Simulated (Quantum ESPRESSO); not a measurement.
# FeO (Wuestite): spin spirals in supercells

Aim: the energy of flat spin spirals of FeO (Wuestite) that close within a few cells.

Program: Quantum ESPRESSO 7.5. Level of theory: LDA with U = 4.5 eV on Fe d (ortho-atomic projectors); plane waves with GBRV 1.5 LDA potentials, no spin-orbit coupling, flat spiral in a supercell. Results are calculated unless marked as measured.

The database entry behind the starting cell differs from later determinations by our own check (inexact against later determinations), so it need not match the best structure at ambient conditions.

## (1) The starting structure

The structure is cubic, space group Fm-3m (No. 225). Conventional cell: a = 4.311 Å, b = 4.311 Å, c = 4.311 Å, α = 90.00°, β = 90.00°, γ = 90.00°. Fe has 6 O at 2.16 Å nearest. Nearest to O lie 6 Fe at 2.16 Å. Farther neighbours and most contacts between anions are not listed.

The cell comes from the Crystallography Open Database.

## (2) Parallel moments, one cell

Input file pw.in:

```
&CONTROL
  calculation = 'scf'
  prefix = 'pwscf'
  outdir = './tmp'
  pseudo_dir = './pseudo'
  disk_io = 'nowf'
/
&SYSTEM
  ibrav = 0
  nat = 2
  ntyp = 2
  ecutwfc = 34
  ecutrho = 238
  nbnd = 36
  occupations = 'smearing'
  smearing = 'fd'
  degauss = 0.00734986
  noncolin = .true.
  starting_magnetization(1) = 0.25
  angle1(1) = 90
  angle2(1) = 0
  starting_magnetization(2) = 0
/
&ELECTRONS
  conv_thr = 4d-09
  electron_maxstep = 150
  mixing_beta = 0.3
/
ATOMIC_SPECIES
Fe     55.8450 fe_lda_v1.5.uspp.F.UPF
O      15.9990 o_lda_v1.2.uspp.F.UPF
CELL_PARAMETERS angstrom
   0.0000000000    2.1554000000    2.1554000000
   2.1554000000    0.0000000000    2.1554000000
   2.1554000000    2.1554000000    0.0000000000
ATOMIC_POSITIONS crystal
Fe      0.0000000000    0.0000000000    0.0000000000
O       0.5000000000    0.5000000000    0.5000000000
K_POINTS automatic
6 6 12 0 0 0
HUBBARD {ortho-atomic}
U Fe-3d 4.5000
```

Command:

```
> OMP_NUM_THREADS=1 mpirun -n 4 pw.x -nk 4 -in pw.in > pw.out
```

The program printed:

```text
Program PWSCF v.7.5 starts

     Message from routine setup:
     using ibrav=0 with symmetry is DISCOURAGED, use correct ibrav instead

     K-points division:     npool     =       4
     Subspace diagonalization in iterative solution of the eigenvalue problem:

     G-vector sticks info
     --------------------
     sticks:   dense  smooth     PW     G-vecs:    dense   smooth      PW
     Sum         547     313    109                 8393     3695     725

     Using Slab Decomposition

     bravais-lattice index     =            0
     lattice parameter (alat)  =       5.7603  a.u.
     unit-cell volume          =     135.1482 (a.u.)^3
     number of atoms/cell      =            2
     number of atomic types    =            2
     number of electrons       =        22.00
     number of Kohn-Sham states=           36
     kinetic-energy cutoff     =      34.0000  Ry
     charge density cutoff     =     238.0000  Ry
     scf convergence threshold =      4.0E-09
     mixing beta               =       0.3000
     number of iterations used =            8  plain     mixing
     Exchange-correlation= SLA  PZ   NOGX NOGC
                           (   1   1   0   0   0   0   0)
     Noncollinear calculation without spin-orbit

     Hubbard projectors: ortho-atomic
     Hubbard parameters of DFT+U (Dudarev formulation) in eV:
     U(Fe-3d) =  4.5000

     Internal variables: lda_plus_u =T, lda_plus_u_kind = 0

     Internal variables: orbital_resolved =F, hub_pot_fix =F, apply_U = F

     celldm(1)=   5.760255  celldm(2)=   0.000000  celldm(3)=   0.000000
     celldm(4)=   0.000000  celldm(5)=   0.000000  celldm(6)=   0.000000

     crystal axes: (cart. coord. in units of alat)
               a(1) = (   0.000000   0.707107   0.707107 )
               a(2) = (   0.707107   0.000000   0.707107 )
               a(3) = (   0.707107   0.707107   0.000000 )

     reciprocal axes: (cart. coord. in units 2 pi/alat)
               b(1) = ( -0.707107  0.707107  0.707107 )
               b(2) = (  0.707107 -0.707107  0.707107 )
               b(3) = (  0.707107  0.707107 -0.707107 )

     PseudoPot. # 1 for Fe read from file:
     fe_lda_v1.5.uspp.F.UPF
     Pseudo is Ultrasoft + core correction, Zval = 16.0
     Generated by new atomic code, or converted to UPF format
     Using radial grid of  861 points,  6 beta functions with:
                l(1) =   0
                l(2) =   0
                l(3) =   1
                l(4) =   1
                l(5) =   2
                l(6) =   2
     Q(r) pseudized with  8 coefficients,  rinner =    1.000   1.000   1.000
                                                       1.000   1.000

     PseudoPot. # 2 for O  read from file:
     o_lda_v1.2.uspp.F.UPF
     Pseudo is Ultrasoft + core correction, Zval =  6.0
     Generated by new atomic code, or converted to UPF format
     Using radial grid of  737 points,  5 beta functions with:
                l(1) =   0
                l(2) =   0
                l(3) =   1
                l(4) =   1
                l(5) =   2
     Q(r) pseudized with  8 coefficients,  rinner =    0.900   0.900   0.900
                                                       0.900   0.900

     atomic species   valence    mass     pseudopotential
     Fe               16.00    55.84500     Fe( 1.00)
     O                 6.00    15.99900     O ( 1.00)

     16 Sym. Ops., with inversion, found

   Cartesian axes

     site n.     atom                  positions (alat units)
         1        Fe     tau(   1) = (   0.0000000   0.0000000   0.0000000  )
         2        O      tau(   2) = (   0.7071068   0.7071068   0.7071068  )

     number of k points=    93  Fermi-Dirac smearing, width (Ry)=  0.0073
                       cart. coord. in units 2pi/alat
        k(    1) = (   0.0000000   0.0000000   0.0000000), wk =   0.0023148
        k(    2) = (   0.0589256   0.0589256  -0.0589256), wk =   0.0046296
        k(    3) = (   0.1178511   0.1178511  -0.1178511), wk =   0.0185185
        k(    4) = (   0.1767767   0.1767767  -0.1767767), wk =   0.0046296
        k(    5) = (   0.2357023   0.2357023  -0.2357023), wk =   0.0185185
        [... 88 further k-points ...]

     Dense  grid:     8393 G-vectors     FFT dimensions: (  30,  30,  30)

     Smooth grid:     3695 G-vectors     FFT dimensions: (  24,  24,  24)

     Check: negative core charge=   -0.000029
     Generating pointlists ...
     new r_m :   0.2917 (alat units)  1.6802 (a.u.) for type    1
     new r_m :   0.2917 (alat units)  1.6802 (a.u.) for type    2

     Initial potential from superposition of free atoms

     starting charge      21.0000, renormalised to      22.0000

     STARTING HUBBARD OCCUPATIONS:

     ================= HUBBARD OCCUPATIONS ================
     ------------------------ ATOM    1 ------------------------
     Tr[ns(  1)] (up, down, total) =   2.50000  2.50000  5.00000
     [... lines left out ...]
     Atomic magnetic moment mx, my, mz =     5.000000    0.000000    0.000000

     Number of occupied Hubbard levels =    5.0000

 ==============================================================================
     atom number    1 relative position :    0.0000   0.0000   0.0000
     charge :    13.660825  (integrated on a sphere of radius 0.292)
     magnetization :          3.391343    0.000000    0.000000
     magnetization/charge:    0.248253    0.000000    0.000000
     polar coord.: r, theta, phi [deg] :     3.391343   90.000000    0.000000

 ==============================================================================

 ==============================================================================
     atom number    2 relative position :    0.7071   0.7071   0.7071
     charge :     5.643848  (integrated on a sphere of radius 0.292)
     magnetization :          0.080161    0.000000    0.000000
     magnetization/charge:    0.014203    0.000000    0.000000
     polar coord.: r, theta, phi [deg] :     0.080161   90.000000    0.000000

 ==============================================================================

     Atomic wfc used for Hubbard projectors are orthogonalized

     Starting wfcs are   34 randomized atomic wfcs +    2 random wfcs

     Self-consistent Calculation

     iteration #  1     ecut=    34.00 Ry     beta= 0.30
     Davidson diagonalization with overlap
     ethr =  1.00E-02,  avg # of iterations =  4.3

     ================= HUBBARD OCCUPATIONS ================
     ------------------------ ATOM    1 ------------------------
     Tr[ns(  1)] (up, down, total) =   2.76772  2.76772  5.53544
     [... lines left out ...]
     Atomic magnetic moment mx, my, mz =     4.196869   -0.000000   -0.000000

     Number of occupied Hubbard levels =    5.5354

     total energy              =    -282.18165209 Ry
     estimated scf accuracy    <       0.80107729 Ry

     total magnetization       =     4.33    -0.00    -0.00 Bohr mag/cell
     absolute magnetization    =     4.34 Bohr mag/cell

     iteration #  2     ecut=    34.00 Ry     beta= 0.30
     Davidson diagonalization with overlap
     ethr =  3.64E-03,  avg # of iterations =  2.0

     total energy              =    -282.38644083 Ry
     estimated scf accuracy    <       0.10868486 Ry

     total magnetization       =     4.01    -0.00     0.00 Bohr mag/cell
     absolute magnetization    =     4.01 Bohr mag/cell

     iteration #  3     ecut=    34.00 Ry     beta= 0.30
     Davidson diagonalization with overlap
     ethr =  4.94E-04,  avg # of iterations =  1.5

     total energy              =    -282.40306033 Ry
     estimated scf accuracy    <       0.01519689 Ry

     total magnetization       =     4.01     0.00     0.00 Bohr mag/cell
     absolute magnetization    =     4.02 Bohr mag/cell

     [... further iterations left out ...]

     iteration #  9     ecut=    34.00 Ry     beta= 0.30
     Davidson diagonalization with overlap
     ethr =  1.71E-09,  avg # of iterations =  1.0

     total energy              =    -282.40689345 Ry
     estimated scf accuracy    <       0.00000037 Ry

     total magnetization       =     4.01    -0.00     0.00 Bohr mag/cell
     absolute magnetization    =     4.03 Bohr mag/cell

     iteration # 10     ecut=    34.00 Ry     beta= 0.30
     Davidson diagonalization with overlap
     ethr =  1.69E-09,  avg # of iterations =  1.0

     total energy              =    -282.40689373 Ry
     estimated scf accuracy    <       0.00000007 Ry

     total magnetization       =     4.01     0.00     0.00 Bohr mag/cell
     absolute magnetization    =     4.03 Bohr mag/cell

     iteration # 11     ecut=    34.00 Ry     beta= 0.30
     Davidson diagonalization with overlap
     ethr =  3.22E-10,  avg # of iterations =  2.0

     total energy              =    -282.40689377 Ry
     estimated scf accuracy    <       0.00000005 Ry

     total magnetization       =     4.01    -0.00    -0.00 Bohr mag/cell
     absolute magnetization    =     4.03 Bohr mag/cell

     iteration # 12     ecut=    34.00 Ry     beta= 0.30
     Davidson diagonalization with overlap
     ethr =  2.39E-10,  avg # of iterations =  2.0

 ==============================================================================
     atom number    1 relative position :    0.0000   0.0000   0.0000
     charge :    13.512995  (integrated on a sphere of radius 0.292)
     magnetization :          3.563087    0.000000   -0.000000
     magnetization/charge:    0.263679    0.000000   -0.000000
     polar coord.: r, theta, phi [deg] :     3.563087   90.000000    0.000000

 ==============================================================================

 ==============================================================================
     atom number    2 relative position :    0.7071   0.7071   0.7071
     charge :     5.827655  (integrated on a sphere of radius 0.292)
     magnetization :          0.241508    0.000000   -0.000000
     magnetization/charge:    0.041442    0.000000   -0.000000
     polar coord.: r, theta, phi [deg] :     0.241508   90.000000    0.000000

 ==============================================================================

     End of self-consistent calculation

     ================= HUBBARD OCCUPATIONS ================
     ------------------------ ATOM    1 ------------------------
     Tr[ns(  1)] (up, down, total) =   3.07085  3.07085  6.14169
     [... lines left out ...]
     Atomic magnetic moment mx, my, mz =     3.762629   -0.000000   -0.000000

     Number of occupied Hubbard levels =    6.1417
     [... lines left out ...]
     the Fermi energy is    14.6116 ev

!    total energy              =    -282.40689380 Ry
     estimated scf accuracy    <          3.1E-09 Ry
     smearing contrib. (-TS)   =      -0.00318870 Ry
     internal energy E=F+TS    =    -282.40370510 Ry

     The total energy is F=E-TS. E is the sum of the following terms:
     one-electron contribution =    -136.67435025 Ry
     hartree contribution      =      80.25096252 Ry
     xc contribution           =     -36.10004035 Ry
     ewald contribution        =    -190.02755606 Ry
     Hubbard energy            =       0.14727905 Ry

     total magnetization       =     4.01     0.00     0.00 Bohr mag/cell
     absolute magnetization    =     4.03 Bohr mag/cell

     convergence has been achieved in  12 iterations

=------------------------------------------------------------------------------=
   JOB DONE.
=------------------------------------------------------------------------------=
```

Wall time 20 s (4 MPI ranks of Arm Neoverse V1, shared host); peak memory 0.31 GiB.

Spin moment in the atom's sphere by atom:

```csv
atom,x (μB),y (μB),z (μB),size
Fe1,3.56,0.00,0.00,3.56
O2,0.24,0.00,0.00,0.24
```

Numbers from this step:

| Quantity | Value |
| --- | --- |
| smearing term TS | 0.04338 eV |
| magnetization | 4.008, 0, 0 μB |
| absolute magnetization | 4.032 μB |
| final state | ferromagnetic |

## (3) One turn in 2 cells along the input cell's c

Neighbouring cells are turned by 180° in the xy plane; the cell holds 4 atoms.

Input file pw.in:

```
&CONTROL
  calculation = 'scf'
  prefix = 'pwscf'
  outdir = './tmp'
  pseudo_dir = './pseudo'
  disk_io = 'nowf'
/
&SYSTEM
  ibrav = 0
  nat = 4
  ntyp = 4
  ecutwfc = 34
  ecutrho = 238
  nbnd = 62
  occupations = 'smearing'
  smearing = 'fd'
  degauss = 0.00734986
  noncolin = .true.
  starting_magnetization(1) = 0.25
  angle1(1) = 90
  angle2(1) = 0
  starting_magnetization(2) = 0.25
  angle1(2) = 90
  angle2(2) = 180
  starting_magnetization(3) = 0
  starting_magnetization(4) = 0
/
&ELECTRONS
  conv_thr = 8d-09
  electron_maxstep = 150
  mixing_beta = 0.3
/
ATOMIC_SPECIES
Fe1    55.8450 fe_lda_v1.5.uspp.F.UPF
Fe2    55.8450 fe_lda_v1.5.uspp.F.UPF
O1     15.9990 o_lda_v1.2.uspp.F.UPF
O2     15.9990 o_lda_v1.2.uspp.F.UPF
CELL_PARAMETERS angstrom
   0.0000000000    2.1554000000    2.1554000000
   2.1554000000    0.0000000000    2.1554000000
   4.3108000000    4.3108000000    0.0000000000
ATOMIC_POSITIONS crystal
Fe1     0.0000000000    0.0000000000    0.0000000000
Fe2     0.0000000000    0.0000000000    0.5000000000
O1      0.5000000000    0.5000000000    0.2500000000
O2      0.5000000000    0.5000000000    0.7500000000
K_POINTS automatic
6 6 6 0 0 0
HUBBARD {ortho-atomic}
U Fe1-3d 4.5000
U Fe2-3d 4.5000
```

The program printed:

```text
     [... lines left out ...]
Program PWSCF v.7.5 starts
     [... lines left out ...]
     number of atoms/cell      =            4
     [... lines left out ...]
     number of electrons       =        44.00
     number of Kohn-Sham states=           62
     kinetic-energy cutoff     =      34.0000  Ry
     charge density cutoff     =     238.0000  Ry
     scf convergence threshold =      8.0E-09
     [... lines left out ...]
     Noncollinear calculation without spin-orbit
     [... lines left out ...]
      2 Sym. Ops. (no inversion) found
     [... lines left out ...]
     number of k points=   114  Fermi-Dirac smearing, width (Ry)=  0.0073
     [... lines left out ...]
     iteration # 50     ecut=    34.00 Ry     beta= 0.30
     [... lines left out ...]
     atom number    1 relative position :    0.0000   0.0000   0.0000
     [... lines left out ...]
     magnetization :          3.471263   -0.000043    0.000043
     [... lines left out ...]
     atom number    2 relative position :    0.7071   0.7071   0.0000
     [... lines left out ...]
     magnetization :         -3.471251   -0.000041    0.000041
     [... lines left out ...]
     atom number    3 relative position :    0.7071   0.7071   0.7071
     [... lines left out ...]
     magnetization :          0.000003   -0.000003    0.000003
     [... lines left out ...]
     atom number    4 relative position :    1.4142   1.4142   0.7071
     [... lines left out ...]
     magnetization :          0.000003   -0.000003    0.000003
     [... lines left out ...]
     Tr[ns(  1)] (up, down, total) =   3.08298  3.08293  6.16591
     [... lines left out ...]
     Tr[ns(  2)] (up, down, total) =   3.08298  3.08294  6.16592
     [... lines left out ...]
     the Fermi energy is    14.2014 ev
!    total energy              =    -564.81555742 Ry
     estimated scf accuracy    <          7.3E-09 Ry
     smearing contrib. (-TS)   =      -0.00805127 Ry
     [... lines left out ...]
     total magnetization       =     0.00    -0.00     0.00 Bohr mag/cell
     absolute magnetization    =     7.49 Bohr mag/cell
     convergence has been achieved in  50 iterations
```

Wall time 5.4 min (4 MPI ranks); peak memory 0.6 GiB; 21 min of CPU time.

Spin moment in the atom's sphere by atom:

```csv
atom,x (μB),y (μB),z (μB),size
Fe1,3.47,0.00,0.00,3.47
Fe2,-3.47,0.00,0.00,3.47
O3,0.00,0.00,0.00,0.00
O4,0.00,0.00,0.00,0.00
```

Read from the output:

| Quantity | Value |
| --- | --- |
| smearing term TS | 0.1095 eV |
| magnetization | 0, 0, 0 μB |
| absolute magnetization | 7.49 μB |
| final state | antiferromagnetic |

[end of part 1 of 2]

[Logs and program files are shortened in this print: banners, set-up blocks, solver, clock and traceback lines can be left out without a mark of their own.]

[Logs are printed without paths, hosts, clocks, repeated set-up lines and the standing remarks that a program may print on its own settings, such as how far it seeks lower states.]

[Hosts, paths, dates, database ids (printed as entryN), source tags and the programs' standing remarks are cut or masked in the printed files.]

[Where a cell is said to come from a database of computed structures, the database is the Materials Project.]
